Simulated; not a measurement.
# What other settings do to the phonons of BeSe (model cell, started as wurtzite), part 2 of 3

Aim: a phonon run on BeSe (model cell, started as wurtzite) at the usual settings, then tests of other inputs against it.

DFT PBEsol, scalar-relativistic, plane waves, PAW.

So far. Step 2 (Modes at Γ): Before it was imposed, the acoustic sum rule was missed by 2.6e-4 eV/Å² and the charge sum rule by 0.011 e. Small misses are needed for a sound result but don't prove that mesh and cutoff are converged. The lowest optical mode is real, 95.1 cm⁻¹.

The structure was built from a prototype and need not be the compound's stable phase.

**3. The dispersion**

Stability and thermal properties need the whole zone. Linear response on a 3×3×2 q mesh gives force constants as far as a supercell of that size would, and the tensors from the zone-centre run are typed in so that the long-range dipole term is interpolated apart.

input.yaml

```yaml
crystal:
  lattice:
    - [3.616498571, 0.0, 0.0]
    - [-1.8082492855, 3.1319796352, 0.0]
    - [0.0, 0.0, 5.9620275777]
  atoms:
    - { symbol: Be, position: [0.3333333333, 0.6666666667, 0.0005601899] }
    - { symbol: Be, position: [0.6666666667, 0.3333333333, 0.5005601899] }
    - { symbol: Se, position: [0.3333333333, 0.6666666667, 0.3744398101] }
    - { symbol: Se, position: [0.6666666667, 0.3333333333, 0.8744398101] }
kpoints:
  mp_grid: { grid: [6, 6, 4] }
hamiltonian:
  xc: pbesol
scf:
  occupations: { method: fixed }
output:
  eigenvalues: true
phonons:
  method: dfpt
  qmesh: [3, 3, 2]
  temperatures: { t_max: 1000, t_step: 50 }
  qpath:
    path:
      - [[0.0, 0.0, 0.0], [0.5, 0.0, 0.0], [0.33333333, 0.33333333, 0.0], [0.0, 0.0, 0.0], [0.0, 0.0, 0.5], [0.5, 0.0, 0.5], [0.33333333, 0.33333333, 0.5], [0.0, 0.0, 0.5]]
      - [[0.5, 0.0, 0.5], [0.5, 0.0, 0.0]]
      - [[0.33333333, 0.33333333, 0.5], [0.33333333, 0.33333333, 0.0]]
    npoints: 10
  non_analytic_term:
    high_frequency_dielectric_tensor: [[6.0621, 0.0, 0.0], [0.0, 6.0621, 0.0], [0.0, 0.0, 6.2356]]
    born_effective_charges:
      - { species: Be, tensor: [[1.4553, 0.0, 0.0], [0.0, 1.4553, 0.0], [0.0, 0.0, 1.5658]] }
      - { species: Be, tensor: [[1.4553, 0.0, 0.0], [0.0, 1.4553, 0.0], [0.0, 0.0, 1.5658]] }
      - { species: Se, tensor: [[-1.4553, 0.0, 0.0], [0.0, -1.4553, 0.0], [0.0, 0.0, -1.5658]] }
      - { species: Se, tensor: [[-1.4553, 0.0, 0.0], [0.0, -1.4553, 0.0], [0.0, 0.0, -1.5658]] }
    source: "zone-centre run at this cell"
```

Launch:

```bash
$ dft run input.yaml --threads 4 --pin off --max-ram 7168MiB --backend cpu --events-out ev --progress --plain --runs-dir out
```

Numbers of over 12 decimals in the logs are rounded to 6 here.

The program printed:

```text
Warning: phonons: the dynamical matrix that this run interpolates holds no multipole term above the dipole-dipole one, and a site of this crystal is no centre of inversion, so its interpolated transverse optical and acoustic branches and sound speeds can stay off near Gamma, and the density of states and the thermodynamics with them. What a run solves at a wave vector of phonons.qpoints, Gamma apart, where the deck admits one, is free of this, and under fd what a larger phonons.supercell samples
[...]
Crystal: 4 atoms, lattice volume = 67.531 Å³
Basis set: ecut = 420 eV, 1303 PW (Γ), exchange–correlation on 50×50×80 points (8 copies of the dense FFT grid, shifted against one another)
Bands: 22, of which v1, the nominal top of the filled ones, is band 18 counted from 1 (17 counted from 0)
Symmetry: 12 space group operations
k-points: 21 of 144 (time reversal used)
[...]
SCF iter   1: F=—  HF=-11032.299436 eV  |F-HF|=—  |Δ(HF+E_count)|=         —  Δρ=1.98e-3  dr2=3.73e-3  ethr=1.77e-3  ⟨swp⟩=5.2  Hψ=1932  notcnv=0  defer=28
[...]
SCF iter   9: F=-11032.298074 eV  HF=-11032.298074 eV  |F-HF|=1.82e-12  |Δ(HF+E_count)|=    0.00e0  Δρ=3.08e-8  dr2=5.61e-13  ethr=1.00e-12  ⟨swp⟩=6.7  Hψ=2445  notcnv=0
SCF 1 converged in 9 iterations: F = -11032.298074 eV  dr2 = 5.61e-13
[...]
NSCF: frozen V_eff on 21 k-points
[...]
DFPT response loops at q = (0, 0, 0) (fractional): preconditioner auto → Resta (q_TF=auto, 2.457 Å⁻¹)  ε∞=4.4 (no band partly filled); β = 1.00, the filter's whole step (`scf.mixing.beta` (0.50) is not read by the response loops at its default; to damp them type it under 1.00, their step now; it binds the ground state too); Broyden in place of MSR1
[...]
SCF converged after 9 iterations
Free energy (F): -11032.298074 eV
[...]
Internal energy: -11032.298074 eV  (E = F + TS)
E sigma→0 (E₀):  -11032.298074 eV
Fermi energy:    7.090693 eV
[...]
--- Band table (eV; the first three rows and the last of 21) ---
  k-point 0: bands = [... 14 lower, 5.8866, 6.9218, 7.0907, 7.0907, 11.0585, 11.3003, 11.8351, 11.8351]
  k-point 1: bands = [... 14 lower, 6.0326, 6.0326, 6.8747, 6.8747, 11.1636, 11.7632, 12.0597, 12.0597]
  k-point 2: bands = [... 14 lower, 6.4202, 6.4202, 6.4202, 6.4202, 11.4536, 11.4536, 12.6629, 12.6629]
  k-point 20: bands = [... 14 lower, 2.9464, 2.9464, 5.3992, 5.3992, 11.5908, 11.5908, 13.1144, 13.1144]
--- Phonons (Γ-DFPT): 4 representative perturbations + reference (Σ response iterations 12) ---
  ASR residual: 2.780e-4 → 0.000e0 eV/Å²; symmetrization residual: 1.102e-6 eV/Å²
  ASR residual per site (eV/Å²): 2.78e-4 2.78e-4 2.34e-5 2.34e-5
[...]
--- Phonons (arbitrary-q DFPT): 6 irreducible q on the 3×3×2 mesh ---
  q = [0.0000, 0.0000, 0.0000] (star 1, of the zone-centre solve; hermiticity 2.03e-7, symmetrization 4.82e-12): -0.00 -0.00 0.00 95.13 95.13 219.75 488.03 488.03 504.35 511.12 511.12 562.39
  q = [0.0000, 0.0000, -0.5000] (star 1, 4 solved perturbations in 142 linear systems a pass and spin channel, the states on 47 of 144 k-point pairs; hermiticity 1.44e-6, symmetrization 1.93e-7): 73.65 73.65 73.65 73.65 159.44 159.44 500.22 500.22 500.22 500.22 566.50 566.50
  q = [0.0000, 0.3333, 0.0000] (star 6, 12 solved perturbations on 84 of 144 k-point pairs; hermiticity 1.21e-7, symmetrization 4.27e-8): 87.39 105.66 127.96 169.09 180.05 200.27 466.02 475.49 494.68 499.26 541.19 571.95
[...]
sum rule: each row above includes the acoustic sum rule's correction from the zone centre's row sums; it moved no ω² by more than (2.90 cm⁻¹)²
  mesh force constants: q→R imaginary residual 0.00e0; ASR residual 2.780e-4 → 0.000e0 eV/Å²; symmetrization residual 1.243e-14 eV/Å²
  interpolated dispersion: 94 rows × 12 modes
  density of states and harmonic sums: on the 21×21×12 q-mesh, interpolated from the force constants of a 3×3×2 supercell (with the dipole–dipole term of supplied tensors)
  largest difference from the sums on the solved wave vectors: F 3.60e-2 eV, S 5.03e-5 and C_V 1.43e-5 eV/K
  zero-point energy: 0.243491 eV/cell   skipped modes (ω ≤ 0): 3   left out of the sums: 4.72e-5 of the cell's modes: C_V's classical limit lies that fraction below 3 k_B per atom; for a crystal, a wire or a layer, F and S can be off by more, and a phonons.interpolated_qmesh denser along its periods is the remedy for the sampling
```

Wall time 91 s (4 threads of Arm Neoverse V2, shared host); peak memory 0.65 GiB; 5.8 min of CPU time.

Numbers from this step:

| Item | Value |
| --- | --- |
| sum-rule residual before enforcement | 2.78e-4 eV/Å² |
| lowest frequency on the path | 0 cm⁻¹ |
| highest frequency on the path or at a solved wavevector | 587.5 cm⁻¹ |
| lowest mode on the q mesh (acoustic modes at Γ apart) | 73.65 cm⁻¹ |

Frequencies (cm⁻¹) solved at each irreducible wavevector; negative means imaginary. Frequencies by wavevector, by row:

| q in reciprocal lattice units | star | mode 1 | mode 2 | mode 3 | mode 4 | mode 10 | mode 11 | mode 12 |
| --- | --- | --- | --- | --- | --- | --- | --- | --- |
| 0 0 0 | 1 | 0 | 0 | 0 | 95.1 | 511.1 | 511.1 | 562.4 |
| 0 0 -0.5 | 1 | 73.7 | 73.7 | 73.7 | 73.7 | 500.2 | 566.5 | 566.5 |
| 0 0.3333 0 | 6 | 87.4 | 105.7 | 128 | 169.1 | 499.3 | 541.2 | 572 |
| 0 0.3333 -0.5 | 6 | 113.4 | 113.4 | 128.9 | 128.9 | 480.6 | 580.3 | 580.3 |
| 0.3333 0.3333 0 | 2 | 154.8 | 154.8 | 156.4 | 182.6 | 517.1 | 518.9 | 518.9 |
| 0.3333 0.3333 -0.5 | 2 | 119.2 | 119.2 | 172.5 | 172.5 | 489.3 | 554.8 | 554.8 |

Symmetry leaves 6 wavevectors to solve. The lowest mode among them, the acoustic zeros apart, lies at q = (0, 0, -0.5) and is real, 73.7 cm⁻¹.

**4. Test: looser force threshold**

The change under test: looser force threshold. Small displacements give small forces, which a loose threshold can swamp. Against the base run the input also has finite displacements, to which this key belongs, in place of linear response, in the unit cell, no typed dielectric and Born tensors and a cap on SCF iterations.

input.yaml, the sections that differ from step 3:

```yaml
scf:
  occupations: { method: fixed }
  max_iter: 100
phonons:
  method: fd
  supercell: [1, 1, 1]
  dr2_threshold: 0.0001
  amplitude: 0.002
# crystal, kpoints, hamiltonian, output: as in step 3
```

The program printed:

```text
Warning: phonons.dr2_threshold = 1e-4 eV is looser than this run's default, which is 1e-7 eV or tighter. The error in the forces grows as the threshold's square root, so leave the key out unless less accurate forces are enough
[...]
Crystal: 4 atoms, lattice volume = 67.531 Å³
Basis set: ecut = 420 eV, 1303 PW (Γ), exchange–correlation on 50×50×80 points (8 copies of the dense FFT grid, shifted against one another)
Bands: 22, of which v1, the nominal top of the filled ones, is band 18 counted from 1 (17 counted from 0)
Symmetry: 12 space group operations
k-points: 21 of 144 (time reversal used)
[...]
SCF iter   1: F=—  HF=-11032.299383 eV  |F-HF|=—  |Δ(HF+E_count)|=         —  Δρ=1.98e-3  dr2=3.73e-3  ethr=1.77e-3  ⟨swp⟩=5.2  Hψ=1932  notcnv=0  defer=28
[...]
SCF iter   6: F=-11032.298074 eV  HF=-11032.298074 eV  |F-HF|=2.94e-9  |Δ(HF+E_count)|=   1.45e-7  Δρ=2.22e-6  dr2=4.12e-9  ethr=1.68e-10  ⟨swp⟩=5.7  Hψ=2290  notcnv=0
SCF 1 converged in 6 iterations: F = -11032.298074 eV  dr2 = 4.12e-9
[...]
Symmetry: 2 space group operations
k-points: 47 of 144 (time reversal used)
[...]
iter 1 solved again at ethr=9.99e-9 eV; its pass at ethr=3.10e-3 eV (dr2=3.60e-6 eV) is discarded
[...]
SCF iter   2: F=-11032.298057 eV  HF=-11032.298058 eV  |F-HF|=5.87e-7  |Δ(HF+E_count)|=   5.09e-5  Δρ=3.79e-5  dr2=1.15e-6  ethr=9.99e-9  ⟨swp⟩=4.7  Hψ=3786  notcnv=0
SCF 2 converged in 2 iterations: F = -11032.298057 eV  dr2 = 1.15e-6
[...]
SCF iter   2: F=-11032.298058 eV  HF=-11032.298058 eV  |F-HF|=1.52e-7  |Δ(HF+E_count)|=   5.17e-5  Δρ=2.12e-5  dr2=3.49e-7  ethr=3.24e-9  ⟨swp⟩=4.1  Hψ=3600  notcnv=0
SCF 3 converged in 2 iterations: F = -11032.298058 eV  dr2 = 3.49e-7
[...]
SCF iter   2: F=-11032.298056 eV  HF=-11032.298056 eV  |F-HF|=4.09e-7  |Δ(HF+E_count)|=   5.09e-5  Δρ=7.04e-5  dr2=1.63e-6  ethr=1.24e-8  ⟨swp⟩=3.4  Hψ=4124  notcnv=0
SCF 4 converged in 2 iterations: F = -11032.298056 eV  dr2 = 1.63e-6
[...]
SCF iter   2: F=-11032.298056 eV  HF=-11032.298056 eV  |F-HF|=9.62e-8  |Δ(HF+E_count)|=   5.20e-5  Δρ=3.90e-5  dr2=5.26e-7  ethr=4.48e-9  ⟨swp⟩=4.0  Hψ=3688  notcnv=0
SCF 5 converged in 2 iterations: F = -11032.298056 eV  dr2 = 5.26e-7
SCF converged after 6 iterations
Free energy (F): -11032.298074 eV
[...]
Internal energy: -11032.298074 eV  (E = F + TS)
E sigma→0 (E₀):  -11032.298074 eV
Fermi energy:    7.090699 eV
[...]
--- Forces (eV/Å), atoms counted from 1 ---
  atom   1  Be     0.00000000    -0.00000000    -0.00005583
  atom   2  Be     0.00000000     0.00000000    -0.00005583
  atom   3  Se    -0.00000000     0.00000000     0.00006305
  atom   4  Se     0.00000000    -0.00000000     0.00006305
  max |Σ_I F_I| component: 1.45e-5 eV/Å
--- Band table (eV; the first three rows and the last of 21) ---
  k-point 0: bands = [... 14 lower, 5.8866, 6.9218, 7.0907, 7.0907, 11.0585, 11.3003, 11.8351, 11.8351]
  k-point 1: bands = [... 14 lower, 6.0326, 6.0326, 6.8747, 6.8747, 11.1636, 11.7632, 12.0597, 12.0597]
  k-point 2: bands = [... 14 lower, 6.4202, 6.4202, 6.4202, 6.4202, 11.4536, 11.4536, 12.6628, 12.6628]
  k-point 20: bands = [... 14 lower, 2.9464, 2.9464, 5.3992, 5.3992, 11.5907, 11.5907, 13.1144, 13.1144]
--- Phonons: 4 displaced members + reference (amplitude 0.002 Å, Σ member SCF iterations 8) ---
  symmetry images taken by strict's conditions (phonons.symmetry_images: auto; settled by no image being taken that strict refuses)
  ASR residual: 1.607e-1 → 0.000e0 eV/Å²; symmetrization residual: 1.022e-1 eV/Å²
  largest component of a force at the reference: 6.3e-5 eV/Å
  ASR residual per site (eV/Å²): 1.61e-1 1.61e-1 3.92e-2 3.92e-2
[...]
```

Run time: 3.3 s. Hardware: 4 threads; peak memory 0.42 GiB.

The run finished. A setting was moved off its sound value on purpose, so it serves as a test and not as the result.

The fault put into the input: a force threshold too loose for the displacement.

**5. Test: response accuracy low**

The change under test: response accuracy low. The key sets when the response loops end. Against the base run the input also has a 2×2×2 q mesh and its own field response in place of the typed tensors.

input.yaml, the sections that differ from step 4:

```yaml
scf:
  occupations: { method: fixed }
phonons:
  method: dfpt
  dielectric: true
  rigid_motions: translations
  qmesh: [2, 2, 2]
  temperatures: { t_max: 1000, t_step: 50 }
  qpath:
    path:
      - [[0.0, 0.0, 0.0], [0.5, 0.0, 0.0], [0.33333333, 0.33333333, 0.0], [0.0, 0.0, 0.0], [0.0, 0.0, 0.5], [0.5, 0.0, 0.5], [0.33333333, 0.33333333, 0.5], [0.0, 0.0, 0.5]]
      - [[0.5, 0.0, 0.5], [0.5, 0.0, 0.0]]
      - [[0.33333333, 0.33333333, 0.5], [0.33333333, 0.33333333, 0.0]]
    npoints: 10
  response_accuracy: low
# crystal, kpoints, hamiltonian, output: as in step 4
```

The program printed:

```text
[...]
Crystal: 4 atoms, lattice volume = 67.531 Å³
Basis set: ecut = 420 eV, 1303 PW (Γ), exchange–correlation on 50×50×80 points (8 copies of the dense FFT grid, shifted against one another)
Bands: 22, of which v1, the nominal top of the filled ones, is band 18 counted from 1 (17 counted from 0)
Symmetry: 12 space group operations
k-points: 47 of 144 (irreducible under 2 space group operations, time reversal used)
[...]
SCF iter   1: F=—  HF=-11032.299437 eV  |F-HF|=—  |Δ(HF+E_count)|=         —  Δρ=1.98e-3  dr2=3.73e-3  ethr=1.77e-3  ⟨swp⟩=5.4  Hψ=4326  notcnv=0  defer=69
[...]
SCF iter   7: F=-11032.298074 eV  HF=-11032.298074 eV  |F-HF|=4.73e-11  |Δ(HF+E_count)|=   5.50e-9  Δρ=3.99e-7  dr2=9.77e-11  ethr=1.00e-12  ⟨swp⟩=5.9  Hψ=6218  notcnv=0
SCF 1 converged in 7 iterations: F = -11032.298074 eV  dr2 = 9.77e-11
[...]
Bands: 19, of which v1, the nominal top of the filled ones, is band 18 counted from 1 (17 counted from 0)
k-points: 90 of 600 (irreducible under 4 space group operations, time reversal used)
[...]
Eigensolver: Dense (90 Hₖ)
SCF iter   1: F=—  HF=-11032.297993 eV  |F-HF|=—  |Δ(HF+E_count)|=         —  Δρ=1.44e-4  dr2=9.72e-6  ethr=1.00e-1
[...]
SCF iter   4: F=-11032.297994 eV  HF=-11032.297994 eV  |F-HF|=1.31e-8  |Δ(HF+E_count)|=   1.31e-7  Δρ=5.32e-6  dr2=1.74e-8  ethr=1.39e-9
SCF 1 converged in 4 iterations: F = -11032.297994 eV  dr2 = 1.74e-8
[...]
SCF converged after 7 iterations
Free energy (F): -11032.298074 eV
[...]
Internal energy: -11032.298074 eV  (E = F + TS)
E sigma→0 (E₀):  -11032.298074 eV
Fermi energy:    7.090692 eV
[...]
--- Band table (eV; the first three rows and the last of 47) ---
  k-point 0: bands = [... 14 lower, 5.8866, 6.9218, 7.0907, 7.0907, 11.0585, 11.3003, 11.8351, 11.8351]
  k-point 1: bands = [... 14 lower, 6.0326, 6.0326, 6.8747, 6.8747, 11.1636, 11.7632, 12.0597, 12.0597]
  k-point 2: bands = [... 14 lower, 6.4202, 6.4202, 6.4202, 6.4202, 11.4536, 11.4536, 12.6629, 12.6629]
  k-point 46: bands = [... 14 lower, 3.4972, 4.0825, 4.6812, 5.3855, 11.1959, 12.0993, 12.5082, 13.4689]
[...]
ASR residual: 2.555e-4 → 0.000e0 eV/Å²; symmetrization residual: 1.118e-5 eV/Å²
  ASR residual per site (eV/Å²): 2.56e-4 2.56e-4 1.20e-4 1.20e-4
[...]
ε∞ (high-frequency dielectric tensor):
        6.061923     0.000000    -0.000000
        0.000000     6.061923     0.000000
        0.000000    -0.000000     6.217606
  ε⁰ (static dielectric tensor: ions relaxed, cell fixed):
        7.521905     0.000000    -0.000000
        0.000000     7.521905     0.000000
       -0.000000     0.000000     7.949187
  ε⁰ − ε∞ (ionic part):
        1.459982    -0.000000    -0.000000
       -0.000000     1.459982     0.000000
       -0.000000     0.000000     1.731581
[...]
Born effective charges Z* (e; rows j = field, columns β = displacement):
    site 0:
         1.45504    0.00000    0.00000
        -0.00000    1.45504    0.00000
        -0.00000    0.00000    1.56361
    site 1:
         1.45504    0.00000   -0.00000
        -0.00000    1.45504    0.00000
        -0.00000   -0.00000    1.56361
    site 2:
        -1.45504    0.00000   -0.00000
         0.00000   -1.45504   -0.00000
         0.00000    0.00000   -1.56361
    site 3:
        -1.45504   -0.00000   -0.00000
         0.00000   -1.45504    0.00000
         0.00000    0.00000   -1.56361
  Z* charge neutrality: 1.532e-3 e pre-enforcement
  solved inside a basis spanned on kpoints, on 10×10×6 k-points, its susceptibility summed on 12×12×6: ε∞ is read to err by 2.3e-2, Z* by 1.8e-2 e (field_mesh: kpoints solves on kpoints); Z* is corrected for what the basis lacks
  optical modes at Γ without the LO–TO term, one row a degenerate level:
      ω (cm⁻¹)  modes    IR ((D/Å)²/amu)
         95.13      2             0.0000
        219.75      1             0.0000
        488.03      2             0.0000
        504.35      1            13.9461
        511.12      2            24.1530
        562.39      1             0.0000
  optical modes at Γ + LO–TO along q̂ = [1.0000, 0.0000, 0.0000]:
      ω (cm⁻¹)  modes    IR ((D/Å)²/amu)
         95.13      2             0.0000
        219.75      1             0.0000
        488.03      2             0.0000
        504.35      1            13.9461
        511.12      1            12.0765
        562.39      1             0.0000
        569.36      1            12.0765
  optical modes at Γ + LO–TO along q̂ = [0.0000, 1.0000, 0.0000]:
      ω (cm⁻¹)  modes    IR ((D/Å)²/amu)
         95.13      2             0.0000
        219.75      1             0.0000
        488.03      2             0.0000
        504.35      1            13.9461
        511.12      1            12.0765
        562.39      1             0.0000
        569.36      1            12.0765
  optical modes at Γ + LO–TO along q̂ = [0.0000, 0.0000, 1.0000]:
      ω (cm⁻¹)  modes    IR ((D/Å)²/amu)
         95.13      2             0.0000
        219.75      1             0.0000
        488.03      2             0.0000
        511.12      2            24.1530
        562.39      1             0.0000
        570.28      1            13.9461
--- Phonons (arbitrary-q DFPT): 4 irreducible q on the 2×2×2 mesh ---
[...]
interpolated dispersion: 94 rows × 12 modes
[...]
```

Elapsed: 49 s, on 4 threads; peak memory 0.8 GiB.

Numbers from this step:

| Quantity | Value |
| --- | --- |
| sum-rule residual before enforcement | 2.56e-4 eV/Å² |
| miss of the charge sum rule | 0.001532 e |
| estimated error of the dielectric tensor | 0.02349 |
| estimated error of the Born charges | 0.01776 e |
| highest frequency on the path or at a solved wavevector | 590.1 cm⁻¹ |
| mean high-frequency dielectric constant | 6.114 |
| largest Born charge (third of the trace) | 1.491 e |
| mean static dielectric constant | 7.664 |

Frequencies (cm⁻¹) solved at each irreducible wavevector; negative means imaginary. Frequencies by wavevector, by row:

| q in reciprocal lattice units | star | mode 1 | mode 2 | mode 3 | mode 4 | mode 10 | mode 11 | mode 12 |
| --- | --- | --- | --- | --- | --- | --- | --- | --- |
| 0 0 0 | 1 | 0 | 0 | 0 | 95.1 | 511.1 | 511.1 | 562.4 |
| 0 0 -0.5 | 1 | 73.7 | 73.7 | 73.7 | 73.7 | 500.2 | 566.5 | 566.5 |
| 0 -0.5 0 | 3 | 95.7 | 132.8 | 133.3 | 172.1 | 498.7 | 552.7 | 567.8 |
| 0 -0.5 -0.5 | 3 | 119.3 | 119.3 | 126.8 | 126.8 | 477.4 | 589.9 | 589.9 |

Without the LO-TO term. Patterns of degenerate modes are one choice out of their space. The modes at Γ (shares of kinetic energy by element, %):

| mode | frequency (cm⁻¹) | symmetry | Be % | Se % |
| --- | --- | --- | --- | --- |
| 1 | 0.0 | acoustic | 10 | 90 |
| 2 | 0.0 | acoustic | 10 | 90 |
| 3 | 0.0 | acoustic | 10 | 90 |
| 4 | 95.1 | E2 | 8 | 92 |
| 5 | 95.1 | E2 | 8 | 92 |
| 6 | 219.8 | B1 | 0 | 100 |
| 7 | 488.0 | E2 | 92 | 8 |
| 8 | 488.0 | E2 | 92 | 8 |
| 9 | 504.4 | A1 | 90 | 10 |
| 10 | 511.1 | E1 | 90 | 10 |
| 11 | 511.1 | E1 | 90 | 10 |
| 12 | 562.4 | B1 | 100 | 0 |

With response accuracy low the modes at Γ move by less than 0.1 cm⁻¹.

The log warns of the k mesh: “the force constants stand on the 6×6×4 k-mesh, whose period is 11.01 times the interband length at k = (0.0000, 0.0000, 0.0000), direct gap 3.968 eV, under 14: take them and everything formed from them as unconverged”.

[end of part 2 of 3]

[Logs are printed without paths, hosts, clocks, repeated set-up lines and the standing remarks that a program may print on its own settings, such as how far it seeks lower states.]

[Hosts, paths, dates, database ids (printed as entryN), source tags and the programs' standing remarks are cut or masked in the printed files.]
